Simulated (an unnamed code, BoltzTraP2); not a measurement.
## Band extrema and thermoelectric coefficients of BaH2 (invented, rutile type)

Aim: where do the bands of BaH2 (invented, rutile type) have their extrema, how heavy are electrons and holes, and what Seebeck coefficient follows?

Main program and level: unnamed code; DFT LDA, scalar-relativistic, plane waves, PAW.

## (1) The starting structure

It takes space group P4_2/mnm (No. 136, tetragonal). The conventional cell has a = 6.380 Å, b = 6.380 Å, c = 4.147 Å, α = 90.00°, β = 90.00°, γ = 90.00°. Ba has 6 H at 2.72 to 2.75 Å nearest. Nearest to H lie 3 Ba at 2.72 to 2.75 Å. Farther neighbours are not listed.

Structure file:

```cif
data_structure
_symmetry_space_group_name_H-M 'P 1'
_symmetry_Int_Tables_number 1
_cell_length_a 6.3800
_cell_length_b 6.3800
_cell_length_c 4.1470
_cell_angle_alpha 90.000
_cell_angle_beta 90.000
_cell_angle_gamma 90.000
_cell_volume 168.80
loop_
_atom_site_label
_atom_site_type_symbol
_atom_site_fract_x
_atom_site_fract_y
_atom_site_fract_z
_atom_site_occupancy
Ba1 Ba 0.00000 0.00000 0.00000 1
Ba2 Ba 0.50000 0.50000 0.50000 1
H3 H 0.30500 0.30500 0.00000 1
H4 H 0.69500 0.69500 0.00000 1
H5 H 0.80500 0.19500 0.50000 1
H6 H 0.19500 0.80500 0.50000 1
```

## (2) A first look on a coarse mesh

A cheap first run: it tells metal from semiconductor and sets the mesh and the occupations of what follows.

File input.yaml:

```yaml
crystal:
  lattice:
    - [6.38, 0.0, 0.0]
    - [0.0, 6.38, 0.0]
    - [0.0, 0.0, 4.147]
  atoms:
    - { symbol: Ba, position: [0.0, 0.0, 0.0] }
    - { symbol: Ba, position: [0.5, 0.5, 0.5] }
    - { symbol: H, position: [0.305, 0.305, 0.0] }
    - { symbol: H, position: [0.695, 0.695, 0.0] }
    - { symbol: H, position: [0.805, 0.195, 0.5] }
    - { symbol: H, position: [0.195, 0.805, 0.5] }
kpoints:
  mp_grid: { grid: [4, 4, 4] }
hamiltonian:
  xc: lda
scf:
  occupations: { method: gaussian, width: 0.1 }
output:
  forces: true
  stress: true
  eigenvalues: true
```

Launch:

```sh
$ dft run input.yaml --threads 4 --pin off --max-ram 9216MiB --backend cpu --events-out ev --progress --plain --runs-dir out
```

Numbers of over 12 decimals in the logs are rounded to 6 here.

Output:

```text
Engine: dft, x86_64-unknown-linux-gnu
Pseudopotentials: kind: paw
Pseudopotential: Ba, paw, valence charge 10, recommended cutoff 420 eV (normal), Ba.paw
Pseudopotential: H, paw, valence charge 1, recommended cutoff 420 eV (normal), H.paw
Functional definition: SPW92
  exchange = slater_x
  correlation = pw_c
Crystal: 6 atoms, lattice volume = 168.801 Å³
Basis set: ecut = 420 eV, 3321 PW (Γ)
Bands: 18, of which v1, the nominal top of the filled ones, is band 12 counted from 1 (11 counted from 0)
Symmetry: 16 space group operations
Space group: P42/mnm (ITA 136), of the structure as read, at distance tolerance 5.5e-5 Å
k-points: 18 of 64
Non-local potential: Ba, projectors of the file, l = 0: 3, l = 1: 2, l = 2: 2, l = 3: 2
Non-local potential: H, projectors of the file, l = 0: 2, l = 1: 1
PAW form: soft (Blöchl's): semilocal exchange-correlation on the pseudo side does not see the compensation charge
PAW frozen core: Ba, regenerated for the run's functional, and the local potential with it (the file was generated under x = pbe(κ = 0.804, μ = 0.219515), c = pbe(β = 0.066725))
PAW one-centre angular grid: Ba, 194 points (default); XC on 64 Gauss nodes
PAW one-centre angular grid: H, 110 points (default); XC on 64 Gauss nodes
Initial density: superposition of atomic densities (neutral atoms: chi_scale 0, normalization atom), corrected by the library's trained network
Initial wavefunctions: pseudopotential atomic-orbital guess
Functional: x = slater, c = lda
SCF iter   1: F=—  HF=-11623.214432 eV  |F-HF|=—  |Δ(HF+E_count)|=         —  Δρ=6.56e-3  dr2=7.52e-2  ethr=1.77e-3  ⟨swp⟩=7.9  Hψ=2145  notcnv=0
preconditioner: auto → Resta (q_TF=auto, 1.971 Å⁻¹)  ε∞=2.3  [insulator: Δε(μ)=1.949 eV  Ē_g=11.349 eV  σ=0.100 eV  W_gap=1.00  n_scr=22 (ndim 8)  ℏωp=12.8 eV  f_vac=0.064  D(μ)=0.00/eV (n_scr^D=0)  ε∞_Penn≈2.3]
SCF iter   2: F=—  HF=-11623.190298 eV  |F-HF|=—  |Δ(HF+E_count)|=   2.41e-2  Δρ=2.23e-3  dr2=9.23e-3  ethr=3.13e-4  ⟨swp⟩=2.0  Hψ=583  notcnv=0  defer=14
SCF iter   3: F=—  HF=-11623.187884 eV  |F-HF|=—  |Δ(HF+E_count)|=   2.41e-3  Δρ=3.46e-4  dr2=1.52e-4  ethr=3.84e-5  ⟨swp⟩=2.0  Hψ=365  notcnv=0  defer=6
automatic band count: iteration 3 solves 17 bands in place of 18: the levels show a gap, and the empty bands left out lie too high to hold charge; the band table lists the bands solved (type scf.n_extra_bands for more)
SCF iter   4: F=—  HF=-11623.187977 eV  |F-HF|=—  |Δ(HF+E_count)|=   9.30e-5  Δρ=5.79e-5  dr2=6.14e-6  ethr=6.31e-7  ⟨swp⟩=2.4  Hψ=440  notcnv=0  defer=6
SCF iter   5: F=—  HF=-11623.187978 eV  |F-HF|=—  |Δ(HF+E_count)|=   9.90e-7  Δρ=1.72e-5  dr2=3.66e-7  ethr=2.56e-8  ⟨swp⟩=2.0  Hψ=365  notcnv=0  defer=6
SCF iter   6: F=-11623.187978 eV  HF=-11623.187978 eV  |F-HF|=2.18e-9  |Δ(HF+E_count)|=   6.85e-8  Δρ=2.33e-6  dr2=9.00e-9  ethr=4.17e-10  ⟨swp⟩=9.2  Hψ=1814  notcnv=0
SCF 1 converged in 6 iterations: F = -11623.187978 eV  dr2 = 9.00e-9
  greatest PAW one-centre occupation: 0.956 electrons in one spin orbital (limit 2), on the Ba atom at site 0 (counted from 0), in its partial waves of l = 0
SCF converged after 6 iterations
Free energy (F): -11623.187978 eV
Harris-Foulkes:  -11623.187978 eV  (|F-HF|=2.18e-9)
Internal energy: -11623.187978 eV  (E = F + TS)
E sigma→0 (E₀):  -11623.187978 eV
Fermi energy:    2.618950 eV
--- Per-component energies (eV) ---
  E_band       = -218.117967
  E_kinetic    = 383.182106
  E_local      = -942.052373  (includes V_loc(G=0)·N_el)
  E_nonlocal   = 124.351798
  E_hartree    = 304.174251
  E_xc         = -365.392490
  E_vxc        = -312.899903  (∫ρ·V_xc dr)
  E_paw        = -10116.630827  (= ΣΔE_a)
  E_vpaw       = -79.045108  (= ΣTr[D̂ρ^β])
  E_aug_tail   = -0.004285  (compensation charges beyond the density's cutoff)
  E_ewald      = -1011.381189
  E_core_change = 0.565031  (= ΣΔE_core)
  E_smearing   = -0.000000  (= −TS)
  E_closure    = -0.000000  (closes the sum)
  Σ components = -11623.187978   (vs F -11623.187978, Δ=0.00e0)
--- Forces (eV/Å), atoms counted from 1 ---
  atom   1  Ba     0.00000000    -0.00000000     0.00000000
  atom   2  Ba     0.00000000     0.00000000     0.00000000
  atom   3  H      0.05731513     0.05731513     0.00000000
  atom   4  H     -0.05731513    -0.05731513     0.00000000
  atom   5  H      0.05731513    -0.05731513     0.00000000
  atom   6  H     -0.05731513     0.05731513     0.00000000
  max |Σ_I F_I| component: 0.00e0 eV/Å
--- Stress (GPa, compression-positive) ---
       -3.258766       0.000000       0.000000
        0.000000      -3.258766       0.000000
        0.000000       0.000000      -1.406518
  P = ⅓ Tr σ = -2.6414 GPa (-26.414 kbar)
--- Band table (eV; the first three rows and the last of 18) ---
  k-point 0: bands = [... 8 lower, -0.8050, 0.3608, 1.5759, 1.5759, 3.6577, 3.9944, 4.7429, 6.7039, ... 1 higher]
  k-point 1: bands = [... 8 lower, -0.1445, 0.8233, 1.1080, 1.1080, 4.1267, 4.8214, 5.3238, 5.3238, ... 1 higher]
  k-point 2: bands = [... 8 lower, 0.6985, 0.6985, 0.9259, 0.9259, 4.6402, 4.6402, 5.2010, 5.2010, ... 1 higher]
  k-point 17: bands = [... 8 lower, 0.5523, 0.5523, 1.1665, 1.1665, 4.1432, 4.1432, 5.4583, 5.4583, ... 1 higher]
```

Run time: 1.1 s. Hardware: 4 threads of Intel Xeon Platinum 8259CL at 2.50GHz (Skylake/Cascade Lake), shared host; peak memory 0.48 GiB; 3.3 s of CPU time.

Reading the cycles: dr2 is the Hartree energy of the density residual (eV), the measure of convergence; HF is the Harris–Foulkes estimate of the energy, which meets the free energy F at convergence.

A gap read on the k-mesh alone can miss the band edges.

This step gave:

* free energy: -11623.1880 eV
* pressure: -2.641 GPa
* energy per atom: -1937.1980 eV
* volume per atom: 28.13 Å³
* VBM k: 0, 0, 0
* CBM k: 0, 0, 0
* gap on the ground-state mesh: 2.082 eV
* direct gap on the ground-state mesh: 2.082 eV

Force by atom:

```csv
atom,x (eV/Å),y (eV/Å),z (eV/Å),size
Ba1,0.0000,0.0000,0.0000,0.0000
Ba2,0.0000,0.0000,0.0000,0.0000
H3,0.0573,0.0573,0.0000,0.0811
H4,-0.0573,-0.0573,0.0000,0.0811
H5,0.0573,-0.0573,0.0000,0.0811
H6,-0.0573,0.0573,0.0000,0.0811
```

The cell starts stretched (-2.6 GPa), and the mesh shows a gap of 2.08 eV.

## (3) Relaxation, k-mesh 4×4×8

Band edges move by tens of meV for each per cent of volume, so cell and ions are relaxed before anything is read from the bands.

input.yaml, the sections that differ from step 2:

```yaml
kpoints:
  mp_grid: { grid: [4, 4, 8] }
scf:
  occupations: { method: gaussian, width: 0.02 }
output:
  forces: true
  stress: true
  eigenvalues: true
  write_density: true
  write_potential: true
  elf: true
  volumetric_format: npy
relax:
  adjacent_minimum: "off"
  f_tol: 0.005
  max_steps: 80
  cell: { stress_tol: 0.05 }
# crystal, hamiltonian: as in step 2
```

Output:

```text
[...]
Crystal: 6 atoms, lattice volume = 168.801 Å³
Basis set: ecut = 420 eV, 3321 PW (Γ)
Bands: 18, of which v1, the nominal top of the filled ones, is band 12 counted from 1 (11 counted from 0)
Symmetry: 16 space group operations
[...]
k-points: 30 of 128
[...]
SCF iter   1: F=—  HF=-11623.216872 eV  |F-HF|=—  |Δ(HF+E_count)|=         —  Δρ=6.59e-3  dr2=7.60e-2  ethr=1.77e-3  ⟨swp⟩=9.0  Hψ=3836  notcnv=0
[...]
SCF iter   6: F=-11623.190305 eV  HF=-11623.190305 eV  |F-HF|=2.31e-9  |Δ(HF+E_count)|=   6.28e-8  Δρ=2.34e-6  dr2=9.96e-9  ethr=4.17e-10  ⟨swp⟩=13.9  Hψ=4564  notcnv=0
SCF 1 converged in 6 iterations: F = -11623.190305 eV  dr2 = 9.96e-9
[...]
relax step   1: F+E_penalty+E_count = -11623.19030519 eV  Δ(F+E_penalty+E_count) = +0.000e0 eV  max|allowed force component| = 5.794e-2 eV/Å  Δτ_max = 0.0000 Å  P = -2.650 GPa  Ω = 168.801 Å³  (6 SCF iters, dr2 threshold 1.00e-7 eV, accepted)
Crystal: 6 atoms, lattice volume = 151.246 Å³
Basis set: ecut = 420 eV, 2921 PW (Γ)
[...]
iter 1 solved again at ethr=3.15e-4 eV; its pass at ethr=3.10e-3 eV (dr2=7.56e-2 eV) is discarded
[...]
SCF iter   6: F=-11623.452862 eV  HF=-11623.452861 eV  |F-HF|=1.99e-8  |Δ(HF+E_count)|=   3.74e-7  Δρ=3.38e-6  dr2=2.84e-8  ethr=2.50e-9  ⟨swp⟩=11.2  Hψ=4425  notcnv=0
SCF 2 converged in 6 iterations: F = -11623.452862 eV  dr2 = 2.84e-8
[...]
relax step   2: F+E_penalty+E_count = -11623.45286150 eV  Δ(F+E_penalty+E_count) = -2.626e-1 eV  max|allowed force component| = 1.020e-2 eV/Å  Δτ_max = 0.0413 Å  P = -0.885 GPa  Ω = 151.246 Å³  energy of the carried Pulay correction = +4.206e-3 eV  (6 SCF iters, dr2 threshold 6.00e-7 eV, accepted)
Crystal: 6 atoms, lattice volume = 139.920 Å³
Basis set: ecut = 420 eV, 2763 PW (Γ)
[...]
SCF iter   5: F=-11623.541507 eV  HF=-11623.541507 eV  |F-HF|=1.25e-7  |Δ(HF+E_count)|=   2.53e-5  Δρ=1.58e-5  dr2=3.71e-7  ethr=2.50e-9  ⟨swp⟩=12.6  Hψ=5548  notcnv=0
SCF 3 converged in 5 iterations: F = -11623.541507 eV  dr2 = 3.71e-7
relax step   3: F+E_penalty+E_count = -11623.54150729 eV  Δ(F+E_penalty+E_count) = -8.865e-2 eV  max|allowed force component| = 7.963e-2 eV/Å  Δτ_max = 0.0211 Å  P = +0.391 GPa  Ω = 139.920 Å³  energy of the carried Pulay correction = +7.174e-3 eV  (5 SCF iters, dr2 threshold 6.00e-7 eV, accepted)
[...]
relax step   4: F+E_penalty+E_count = -11623.55841884 eV  Δ(F+E_penalty+E_count) = -1.691e-2 eV  max|allowed force component| = 4.668e-2 eV/Å  Δτ_max = 0.0980 Å  P = -0.069 GPa  Ω = 139.954 Å³  energy of the carried Pulay correction = +7.165e-3 eV  (6 SCF iters, dr2 threshold 6.00e-7 eV, accepted)
[...]
relax step   5: F+E_penalty+E_count = -11623.56119302 eV  Δ(F+E_penalty+E_count) = -2.774e-3 eV  max|allowed force component| = 1.619e-3 eV/Å  Δτ_max = 0.0229 Å  P = +0.005 GPa  Ω = 139.699 Å³  energy of the carried Pulay correction = +7.234e-3 eV  (6 SCF iters, dr2 threshold 1.36e-7 eV, accepted)
[...]
SCF iter   4: F=-11623.558125 eV  HF=-11623.558125 eV  |F-HF|=4.00e-11  |Δ(HF+E_count)|=   1.07e-9  Δρ=2.17e-7  dr2=1.96e-11  ethr=1.00e-12  ⟨swp⟩=7.6  Hψ=3043  notcnv=0
SCF 6 converged in 4 iterations: F = -11623.558125 eV  dr2 = 1.96e-11
relax step   6: F+E_penalty+E_count = -11623.55812542 eV  Δ(F+E_penalty+E_count) = +3.068e-3 eV  max|allowed force component| = 1.689e-3 eV/Å  Δτ_max = 0.0000 Å  P = -0.016 GPa  Ω = 139.699 Å³  stress off target by 3.13e-2 GPa  SCF on the basis re-selected at this cell (its energy is not comparable with the rows above)  (4 SCF iters)
basis re-selected at this cell: Δ(F+E_penalty+E_count) = +3.068e-3 eV, ΔP = -0.021 GPa vs the last step (what re-selecting the basis moved, of the pressure what is left beyond the Pulay correction that the steps carried, after the strain that the cell walked since its last selection, with what the two solves' SCF thresholds leave and, on support functions, any second-order correction that the steps lacked; it is no measure of the basis error at this ecutwfc). The dense FFT grid was sized anew with the basis: this SCF ran on 40×40×30 points, the steps before it on 45×45×30, so part of this shift can come from that change (see relax.cell in the input reference). [rest of the remark cut]
SCF converged after 4 iterations
Free energy (F): -11623.558125 eV
[...]
Internal energy: -11623.558125 eV  (E = F + TS)
E sigma→0 (E₀):  -11623.558125 eV
Fermi energy:    3.923656 eV
[...]
--- Forces (eV/Å), atoms counted from 1 ---
  atom   1  Ba     0.00000000    -0.00000000    -0.00000000
  atom   2  Ba    -0.00000000     0.00000000     0.00000000
  atom   3  H     -0.00168862    -0.00168862    -0.00000000
  atom   4  H      0.00168862     0.00168862     0.00000000
  atom   5  H     -0.00168862     0.00168862     0.00000000
  atom   6  H      0.00168862    -0.00168862    -0.00000000
  max |Σ_I F_I| component: 2.17e-19 eV/Å
--- Stress (GPa, compression-positive) ---
       -0.031328       0.000000       0.000000
        0.000000      -0.031328       0.000000
        0.000000       0.000000       0.013268
  P = ⅓ Tr σ = -0.0165 GPa (-0.165 kbar)
--- Band table (eV; the first three rows and the last of 30) ---
  k-point 0: bands = [... 8 lower, 0.0714, 1.2334, 3.2376, 3.2376, 4.6095, 5.6212, 6.5799, 7.6146, ... 2 higher]
  k-point 1: bands = [... 8 lower, 0.2728, 1.3988, 3.0382, 3.0382, 4.7194, 5.7788, 6.7775, 7.3776, ... 2 higher]
  k-point 2: bands = [... 8 lower, 0.7961, 1.7759, 2.6246, 2.6246, 5.0465, 6.1639, 6.8508, 6.8508, ... 2 higher]
  k-point 29: bands = [... 8 lower, 1.8954, 1.8954, 2.3320, 2.3320, 5.4387, 5.4387, 7.1438, 7.1438, ... 2 higher]
--- Relaxed structure (5 steps of the walk, 5 accepted, 1 SCFs on fresh bases) ---
  F+E_penalty+E_count = -11623.55812542 eV   max|allowed force component| = 1.689e-3 eV/Å   (the final SCF, on the basis selected at the relaxed cell)
  cell:  # Å, volume = 139.6987 Å³
    - [5.676829, 0, 0.0]
    - [0.0, 5.676829, 0.0]
    - [0.0, 0.0, 4.334919]
  atoms:
    - { symbol: Ba, position: [-3.1721693656838016e-19, 3.625336417924377e-19, 0.0] }
    - { symbol: Ba, position: [0.5, 0.5, 0.500000] }
    - { symbol: H, position: [0.320250, 0.320250, 0.0] }
    - { symbol: H, position: [0.679750, 0.679750, 0.0] }
    - { symbol: H, position: [0.820250, 0.179750, 0.500000] }
    - { symbol: H, position: [0.179750, 0.820250, 0.500000] }
```

The job ended after 9.8 s (4 threads; peak memory 0.55 GiB; 36 s of CPU time).

The steps of the relaxation:

```csv
step,energy less that of the first step (eV),largest force component (eV/Å),pressure (GPa),volume (Å³)
1,0.0000,0.0579,-2.65,168.80
2,-0.2626,0.0102,-0.89,151.25
3,-0.3512,0.0796,0.39,139.92
4,-0.3681,0.0467,-0.07,139.95
5,-0.3709,0.0016,0.00,139.70
6*,-0.3678,0.0017,-0.02,139.70
```

Relaxation steps marked * repeat the geometry before them on a plane-wave basis chosen anew for their cell, so energy and pressure can jump there.

Forces are held to the 16 operations that the run works with; a distortion that breaks them can't arise in this run.

```csv
"conventional cell, symmetrised",before,after,change
a (Å),6.380,5.677,-11.0 %
b (Å),6.380,5.677,-11.0 %
c (Å),4.147,4.335,+4.5 %
volume (Å³/atom),28.13,23.28,-17.2 %
```

The atoms that moved most (Å, as changes of fractional coordinates times the final cell):

```csv
atom,dx,dy,dz,length
H6,-0.087,0.087,0.000,0.122
H3,0.087,0.087,0.000,0.122
H5,0.087,-0.087,0.000,0.122
H4,-0.087,-0.087,0.000,0.122
```

Final coordinates:

```xyz
6
Lattice="5.6768 0.0000 0.0000 0.0000 5.6768 0.0000 0.0000 0.0000 4.3349" Properties=species:S:1:pos:R:3 pbc="T T T"
Ba    0.0000    0.0000    0.0000
Ba    2.8384    2.8384    2.1675
H     1.8180    1.8180    0.0000
H     3.8588    3.8588    0.0000
H     4.6564    1.0204    2.1675
H     1.0204    4.6564    2.1675
```

This step gave:

- free energy: -11623.5581 eV
- pressure: -0.01646 GPa
- energy per atom: -1937.2597 eV
- volume per atom: 23.28 Å³
- gap on the ground-state mesh: 1.372 eV
- direct gap on the ground-state mesh: 1.372 eV

Electrostatic potential energy in the ab plane at fractional z = 0.000, with atoms of Ba and H within 0.2 Å of it. With pseudopotentials it is smooth inside the atoms' cores, unlike the true potential.

Values in eV, 16 rows by 16 columns, each cell a mean:
```
-39 -37 -26  -8   2   5   7   7   8   8   7   5  -1 -15 -32 -39
-34 -29 -16  -3   3   6   7   8   8   8   7   6   2  -7 -22 -32
-17 -12  -4   2   4   6   7   8   8   8   7   6   5   1  -7 -15
 -2   0   2   4   5   6   7   8   8   7   1  -1   4   5   2  -1
  4   4   5   6   6   7   7   8   8   4 -22 -30  -1   6   6   5
  6   6   6   7   7   7   7   7   7   5 -16 -22   1   7   7   7
  7   7   7   7   7   7   7   7   7   7   5   4   7   8   8   8
  8   8   8   8   8   8   7   7   7   7   7   8   8   8   8   8
  8   8   8   8   7   6   7   7   7   7   7   8   8   8   8   7
  7   7   8   7   1  -9   3   7   7   7   7   7   7   7   7   7
  5   6   7   5 -16 -39  -9   6   8   7   7   7   6   6   6   5
  2   3   5   5  -3 -16   1   7   8   7   7   6   5   4   3   2
 -9  -5   1   4   5   5   7   8   8   7   7   6   4   2  -3  -8
-28 -22 -10   1   5   7   8   8   8   7   6   5   2  -4 -16 -26
-38 -34 -22  -5   3   6   7   8   8   7   6   4   0 -12 -29 -37
-39 -38 -28  -9   2   5   7   8   8   7   6   4  -2 -17 -34 -39
```
Columns run along a (5.7 Å; values clipped at the 3rd and 97th percentile), rows up along b (5.7 Å). Atoms in or near the plane, at fractional coordinates: Ba at (0.00, 0.00), H at (0.32, 0.32), H at (0.68, 0.68).

ELF in the ab plane at fractional z = 0.000, with atoms of Ba and H within 0.2 Å of it. It is the smooth field of the valence electrons, not physical close to the nuclei.

Values in units of 1e-1, 16 rows by 16 columns, each cell a mean:
```
 1.1  5.3  8.6  7.4  2.5  0.2  0.1  0.2  0.7  1.3  0.9  0.7  3.8  8.0  7.8  2.7
 7.2  8.4  8.4  5.9  1.5  0.1  0.2  1.1  4.1  6.6  5.6  2.5  2.3  6.0  8.4  7.8
 8.5  8.1  6.4  2.9  0.4  0.1  0.4  3.3  8.1  9.6  9.6  7.7  3.8  3.1  6.0  8.0
 5.1  4.4  2.3  0.6  0.1  0.1  0.8  5.1  9.3  9.9 10.0  9.9  8.3  3.8  2.3  3.8
 0.8  0.6  0.2  0.1  0.1  0.2  0.8  4.8  9.2 10.0 10.0 10.0  9.9  7.7  2.5  0.7
 0.1  0.1  0.1  0.2  0.3  0.3  0.5  2.7  7.7  9.9 10.0 10.0 10.0  9.6  5.6  0.9
 0.2  0.2  0.8  2.0  2.8  1.9  0.9  1.1  4.0  8.4  9.9 10.0  9.9  9.6  6.6  1.3
 0.2  1.0  4.2  7.3  8.2  7.0  3.9  1.4  1.4  4.0  7.7  9.2  9.3  8.1  4.1  0.7
 0.3  2.8  7.9  9.7  9.9  9.8  8.5  4.7  1.4  1.1  2.7  4.8  5.1  3.3  1.1  0.2
 0.3  3.1  8.5  9.9 10.0 10.0  9.9  8.5  3.9  0.9  0.5  0.8  0.8  0.4  0.2  0.1
 0.3  1.5  6.5  9.8 10.0 10.0 10.0  9.8  7.0  1.9  0.3  0.2  0.1  0.1  0.1  0.2
 2.4  1.5  2.9  7.7  9.9 10.0 10.0  9.9  8.2  2.8  0.3  0.1  0.1  0.4  1.5  2.5
 7.3  5.6  3.1  3.6  7.7  9.8  9.9  9.7  7.3  2.0  0.2  0.1  0.6  2.9  5.9  7.4
 8.4  8.4  6.6  3.1  2.9  6.5  8.5  7.9  4.2  0.8  0.1  0.2  2.3  6.4  8.4  8.6
 3.8  6.9  8.4  5.6  1.5  1.5  3.1  2.8  1.0  0.2  0.1  0.6  4.4  8.1  8.4  5.3
 0.2  3.8  8.4  7.3  2.4  0.3  0.3  0.3  0.2  0.2  0.1  0.8  5.1  8.5  7.2  1.1
```
Columns run along a (5.7 Å), rows up along b (5.7 Å). Atoms in or near the plane, at fractional coordinates: Ba at (0.00, 0.00), H at (0.32, 0.32), H at (0.68, 0.68).

Valence density in the ab plane at fractional z = 0.000, with atoms of Ba and H within 0.2 Å of it. It is the smooth field of the valence electrons, not physical close to the nuclei.

Values in e/Å³, 16 rows by 16 columns, each cell a mean:
```
0.7 1.2 1.1 0.4 0.1 0.0 0.0 0.0 0.0 0.0 0.0 0.1 0.2 0.7 1.3 1.0
1.3 1.2 0.7 0.2 0.1 0.0 0.0 0.0 0.0 0.0 0.1 0.1 0.2 0.5 1.0 1.3
0.8 0.6 0.3 0.1 0.0 0.0 0.0 0.0 0.0 0.1 0.2 0.2 0.2 0.2 0.5 0.7
0.2 0.2 0.1 0.0 0.0 0.0 0.0 0.0 0.1 0.2 0.4 0.5 0.3 0.2 0.2 0.2
0.0 0.0 0.0 0.0 0.0 0.0 0.0 0.0 0.1 0.3 0.9 1.2 0.5 0.2 0.1 0.1
0.0 0.0 0.0 0.0 0.0 0.0 0.0 0.1 0.1 0.3 0.8 0.9 0.4 0.2 0.1 0.0
0.0 0.0 0.0 0.0 0.0 0.0 0.0 0.1 0.1 0.2 0.3 0.3 0.2 0.1 0.0 0.0
0.0 0.0 0.0 0.0 0.1 0.1 0.1 0.1 0.1 0.1 0.1 0.1 0.1 0.0 0.0 0.0
0.0 0.0 0.0 0.1 0.2 0.2 0.2 0.1 0.1 0.1 0.1 0.0 0.0 0.0 0.0 0.0
0.0 0.0 0.1 0.2 0.4 0.6 0.4 0.2 0.1 0.0 0.0 0.0 0.0 0.0 0.0 0.0
0.0 0.1 0.1 0.3 0.8 1.4 0.6 0.2 0.1 0.0 0.0 0.0 0.0 0.0 0.0 0.0
0.1 0.1 0.1 0.2 0.5 0.8 0.4 0.2 0.1 0.0 0.0 0.0 0.0 0.0 0.1 0.1
0.5 0.4 0.2 0.2 0.2 0.3 0.2 0.1 0.0 0.0 0.0 0.0 0.0 0.1 0.2 0.4
1.2 1.0 0.6 0.2 0.1 0.1 0.1 0.0 0.0 0.0 0.0 0.0 0.1 0.3 0.7 1.1
1.1 1.3 1.0 0.4 0.1 0.1 0.0 0.0 0.0 0.0 0.0 0.0 0.2 0.6 1.2 1.2
0.4 1.1 1.2 0.5 0.1 0.0 0.0 0.0 0.0 0.0 0.0 0.0 0.2 0.8 1.3 0.7
```
Columns run along a (5.7 Å), rows up along b (5.7 Å). Atoms in or near the plane, at fractional coordinates: Ba at (0.00, 0.00), H at (0.32, 0.32), H at (0.68, 0.68).

(Part 1 of 3 ends here.)

[Launcher and loader lines and one remark on files are left out of these logs.]

[Logs are printed without paths, hosts, clocks, repeated set-up lines and the standing remarks that a program may print on its own settings, such as how far it seeks lower states.]

[Hosts, paths, dates, database ids (printed as entryN), source tags and the programs' standing remarks are cut or masked in the printed files.]
